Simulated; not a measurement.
# From contact to tunnelling in a linear Tl chain, part 4 of 4

How fast does the current decay across a gap in a linear Tl chain?

DFT PBE, plane waves, PAW; relaxation of a chain's period (the session's first sound run).

So far, conductance of the junction (G₀): step 4 (the open system, stretch of the bond -0.2 Å, k-mesh 1×1×4) 2.96; step 9 (stretch of the bond 1.8 Å) 0.913; step 11 (stretch of the bond 2.5 Å) 0.320; step 12 (stretch of the bond 3.3 Å) 0.0859; step 13 (stretch of the bond 4.2 Å, k-mesh 1×1×3) 0.0190.

## 16. A varied input: output.transmission.temperature = 900.0

This step: DFT PBE, plane waves, PAW; transmission of a junction in a chain; changed: output.transmission.temperature = 900.0.

The atoms of the transmission run (1.2 Å) are kept and the input is varied, to see whether the result depends on it.

The input, input.yaml:

```yaml
crystal:
  lattice:
    - [7.5, 0.0, 0.0]
    - [0.0, 7.5, 0.0]
    - [0.0, 0.0, 37.5228172029]
  atoms:
    - { symbol: Tl, position: [0.5, 0.5, 0.0] }
    - { symbol: Tl, position: [0.5, 0.5, 0.080668288] }
    - { symbol: Tl, position: [0.5, 0.5, 0.161336576] }
    - { symbol: Tl, position: [0.5, 0.5, 0.242004865] }
    - { symbol: Tl, position: [0.5, 0.5, 0.322673153] }
    - { symbol: Tl, position: [0.5, 0.5, 0.403341441] }
    - { symbol: Tl, position: [0.5, 0.5, 0.515990271] }
    - { symbol: Tl, position: [0.5, 0.5, 0.596658559] }
    - { symbol: Tl, position: [0.5, 0.5, 0.677326847] }
    - { symbol: Tl, position: [0.5, 0.5, 0.757995135] }
    - { symbol: Tl, position: [0.5, 0.5, 0.838663424] }
    - { symbol: Tl, position: [0.5, 0.5, 0.919331712] }
kpoints:
  mp_grid: { grid: [1, 1, 4] }
scf:
  occupations: { method: fermi_dirac, width: 0.05 }
hamiltonian:
  xc: pbe
output:
  transmission:
    e_range: [-2, 2]
    de: 0.035
    kmesh: [1, 1]
    reduced_basis: true
    leads: [[11, 0]]
    temperature: 900.0
  dos: { projected: true, e_range: [-4, 3] }
  write_potential: true
  write_density: true
  volumetric_format: npy
```

Run with:

```bash
dft run input.yaml --threads 4 --pin off --max-ram 8192MiB --backend cpu --events-out ev --progress --plain --runs-dir out
```

Numbers of over 12 decimals in the logs are rounded to 6 here.

What it wrote:

```text
[...]
Crystal: 12 atoms, lattice volume = 2110.658 Å³
Basis set: ecut = 420 eV, 41333 PW (Γ)
Bands: 94, of which v1, the nominal top of the filled ones, is band 78 counted from 1 (77 counted from 0)
Symmetry: 16 space group operations
[...]
k-points: 3 of 4
[...]
SCF iter   1: F=—  HF=-137316.960423 eV  |F-HF|=—  |Δ(HF+E_count)|=         —  Δρ=1.26e-3  dr2=6.61e-1  ethr=1.77e-3  ⟨swp⟩=4.7  Hψ=879  notcnv=0
[...]
SCF iter  12: F=-137316.967462 eV  HF=-137316.967462 eV  |F-HF|=2.33e-8  |Δ(HF+E_count)|=   1.55e-8  Δρ=5.91e-7  dr2=3.52e-8  ethr=6.41e-11  ⟨swp⟩=1.0  Hψ=812  notcnv=0
SCF 1 converged in 12 iterations: F = -137316.967462 eV  dr2 = 3.52e-8
[...]
transmission: 47 of 282 steps passed
transmission: 94 of 282 steps passed
[...]
transmission: 282 of 282 steps passed
[...]
SCF converged after 12 iterations
Free energy (F): -137316.967462 eV
[...]
Internal energy: -137316.666728 eV  (E = F + TS)
E sigma→0 (E₀):  -137316.817095 eV
Entropy (-TS):   -0.300735 eV (-25.061 meV/atom)
Fermi energy:    -0.733675 eV
[...]
--- Band table (eV) ---
  k-point 0: bands = [... 74 lower, -0.8711, -0.8615, -0.8615, -0.7563, -0.7563, -0.7040, -0.7040, -0.4353, ... 12 higher]
  k-point 1: bands = [... 74 lower, -0.8562, -0.8562, -0.7835, -0.7835, -0.6655, -0.6655, -0.6105, -0.4795, ... 12 higher]
  k-point 2: bands = [... 74 lower, -0.8485, -0.8485, -0.8036, -0.8036, -0.6270, -0.6270, -0.5248, -0.5248, ... 12 higher]
--- Transmission ---
  basis      : 497 plane waves across, 47 finite elements along
  points     : 1, standing for a mesh of 1 x 1
[...]
filled         : 1.2 meV over the level at which it is neutral
    channels       : 3.000000e0 a spin
[...]
junction   : crystal 0 to crystal 0, -1.51 to 32.98 Å
    transmission   : 1.923205e0 a spin
[...]
conductance    : 2.1099e14 S/m² at 900 K (2.1092e14 on every other energy)
[...]
resistance     : 2.1026e-3 Ω µm² beyond half of each lead's own
```

Wall time 29 s (4 threads of Intel Xeon Platinum 8488C (Sapphire Rapids), shared host); peak memory 3.2 GiB; 1.7 min of CPU time.

This step gave:

```
energy at zero smearing                                      : -137316.8171 eV
transmission at the energy nearest the Fermi level, one spin : 1.923
step of the lead's Hamiltonian                               : 2.2 meV
conductance of the lead as this run defines it               : 2.753 G₀
conductance of the junction                                  : 1.532 G₀
```

Transmission, one spin against energy, zero at the Fermi level:

```tsv
energy (eV)	transmission, one spin
-2.000	0
-1.790	0
-1.615	0
-1.405	0
-1.195	0.166
-0.985	0.542
-0.810	0.647
-0.600	0.701
-0.390	0.722
-0.215	0.728
-0.005	1.92
0.205	1.47
0.415	1.29
0.590	1.30
0.800	1.34
1.010	1.39
1.185	1.43
1.395	1.47
1.605	1.49
1.815	1.52
1.955	1.62
```

It took 29 s against 29 s for the run it varies, and the conductance is 1.53 G₀ against 1.83 G₀.

Side by side:

```tsv
quantity	this run	the run it varies	difference
conductance of the lead as this run defines it (G₀)	2.7532	2.9945	-0.241
conductance of the junction (G₀)	1.5318	1.8343	-0.303
```

One result that differs is the conductance of the junction, 1.53 G₀ against 1.83 G₀.

## 17. A repeat with changed settings

This step: DFT PBEsol, plane waves, PAW; transmission of a junction in a chain; changed: scf.occupations.method = "methfessel_paxton", scf.occupations.width = 0.2, scf.mixing.preconditioner = "local_kerker", hamiltonian.xc = "pbesol".

The atoms of the transmission run (1.2 Å) are kept and the input is varied, to see whether the result depends on it.

Edit input.yaml of step 16 so:

```diff
@@ -21,5 +21,6 @@
 scf:
-  occupations: { method: fermi_dirac, width: 0.05 }
+  occupations: { method: methfessel_paxton, width: 0.2 }
+  mixing: { preconditioner: local_kerker }
 hamiltonian:
-  xc: pbe
+  xc: pbesol
 output:
@@ -31,3 +32,2 @@
     leads: [[11, 0]]
-    temperature: 900.0
   dos: { projected: true, e_range: [-4, 3] }
```

What it wrote:

```text
[...]
Crystal: 12 atoms, lattice volume = 2110.658 Å³
Basis set: ecut = 420 eV, 41333 PW (Γ)
Bands: 94, of which v1, the nominal top of the filled ones, is band 78 counted from 1 (77 counted from 0)
Symmetry: 16 space group operations
[...]
k-points: 3 of 4
[...]
SCF iter   1: F=—  HF=-135532.198207 eV  |F-HF|=—  |Δ(HF+E_count)|=         —  Δρ=1.64e-3  dr2=8.96e-1  ethr=1.77e-3  ⟨swp⟩=4.0  Hψ=828  notcnv=0
[...]
SCF iter  20: F=-135532.208124 eV  HF=-135532.208124 eV  |F-HF|=1.16e-8  |Δ(HF+E_count)|=   1.08e-9  S|Δr|=    0.00e0  Δρ=1.25e-7  dr2=1.21e-8  ethr=6.41e-11  ⟨swp⟩=1.0  Hψ=294  notcnv=0
SCF 1 converged in 20 iterations: F = -135532.208124 eV  dr2 = 1.21e-8
[...]
transmission: 47 of 282 steps passed
transmission: 94 of 282 steps passed
[...]
transmission: 282 of 282 steps passed
[...]
SCF converged after 20 iterations
Stability not checked: this state was not tested for a lower state beside it, because cold or Methfessel-Paxton smearing, or corrected tetrahedra, fill the levels in a way that the test cannot read (fill_not_monotonic; see scf.lower_state_search)
Free energy (F): -135532.208124 eV
[...]
Internal energy: -135532.066979 eV  (E = F + TS)
E sigma→0 (E₀):  -135532.172838 eV
Entropy (-TS):   -0.141145 eV (-11.762 meV/atom)
Fermi energy:    -0.789980 eV
Step filling:    the computed levels leave a gap of 0.0000 eV = 0.0 smearing widths at the electron count; against every level under it full and every level over it empty, smearing changes F+E_penalty+E_count by -31.654 meV and its σ→0 estimate by +3.632 meV
[...]
--- Band table (eV) ---
  k-point 0: bands = [... 74 lower, -0.9612, -0.9195, -0.9195, -0.8154, -0.8154, -0.7600, -0.7600, -0.4954, ... 12 higher]
  k-point 1: bands = [... 74 lower, -0.9142, -0.9142, -0.8420, -0.8420, -0.7220, -0.7220, -0.7014, -0.5385, ... 12 higher]
  k-point 2: bands = [... 74 lower, -0.9065, -0.9065, -0.8620, -0.8620, -0.6832, -0.6832, -0.5838, -0.5838, ... 12 higher]
--- Transmission ---
  basis      : 497 plane waves across, 47 finite elements along
  points     : 1, standing for a mesh of 1 x 1
[...]
filled         : 15.0 meV over the level at which it is neutral
    channels       : 3.000000e0 a spin
[...]
junction   : crystal 0 to crystal 0, -1.51 to 32.98 Å
    transmission   : 1.849824e0 a spin
[...]
conductance    : 2.4605e14 S/m² at 300 K (2.4630e14 on every other energy)
[...]
resistance     : 1.6387e-3 Ω µm² beyond half of each lead's own
```

It took 30 s on 4 threads; peak memory 3.1 GiB; 1.8 min of CPU time.

Residual by cycle:

cycle, log10 residual and a bar from the least value:
```
        1        0.0 ############################
        3        0.5 ##############################
        4       -0.1 ############################
        6       -0.7 ##########################
        8       -1.2 ########################
       10       -1.3 ########################
       11       -1.9 #####################
       13       -3.2 #################
       15       -5.5 ########
       17       -5.7 ########
       18       -6.1 ######
       20       -7.9
```

The run finished with changed settings (scf.occupations.method = "methfessel_paxton", scf.occupations.width = 0.2, scf.mixing.preconditioner = "local_kerker" and hamiltonian.xc = "pbesol"); it serves as a test.

## 18. Summary of results

```yaml
conductance_bond_stretched_by_minus_0p2_a: 2.96 G₀
conductance_bond_stretched_by_0p3_a: 2.92 G₀
conductance_bond_stretched_by_0p7_a: 2.59 G₀
conductance_bond_stretched_by_1p2_a: 1.83 G₀
conductance_bond_stretched_by_1p8_a: 0.913 G₀
conductance_bond_stretched_by_2p5_a: 0.320 G₀
conductance_bond_stretched_by_3p3_a: 0.0859 G₀
conductance_bond_stretched_by_4p2_a: 0.0190 G₀
mean_slope_of_ln_g_over_the_4_widest_gaps: 1.62 per Å, one decade in 1.42 Å
```

In words: The conductance falls from 2.96 G₀ to 0.0190 G₀ as the bond goes from -0.2 to 4.2 Å of stretch. The fit over the 4 widest gaps begins near contact or bends, so its slope of 1.62 per Å is a mean and no vacuum decay constant. The other bonds were kept at the relaxed length, so the jump to contact of a real chain is absent. Transport is coherent and elastic here: the atoms are frozen, so scattering by vibrations plays no part. Spin-orbit coupling is left out, which matters for the bands of heavy atoms. The lead's cell of one atom keeps the chain straight and evenly spaced; a zigzag or dimerised form may lie lower.

[Logs are printed without paths, hosts, clocks, repeated set-up lines and the standing remarks that a program may print on its own settings, such as how far it seeks lower states.]

[Hosts, paths, dates, database ids (printed as entryN), source tags and the programs' standing remarks are cut or masked in the printed files.]
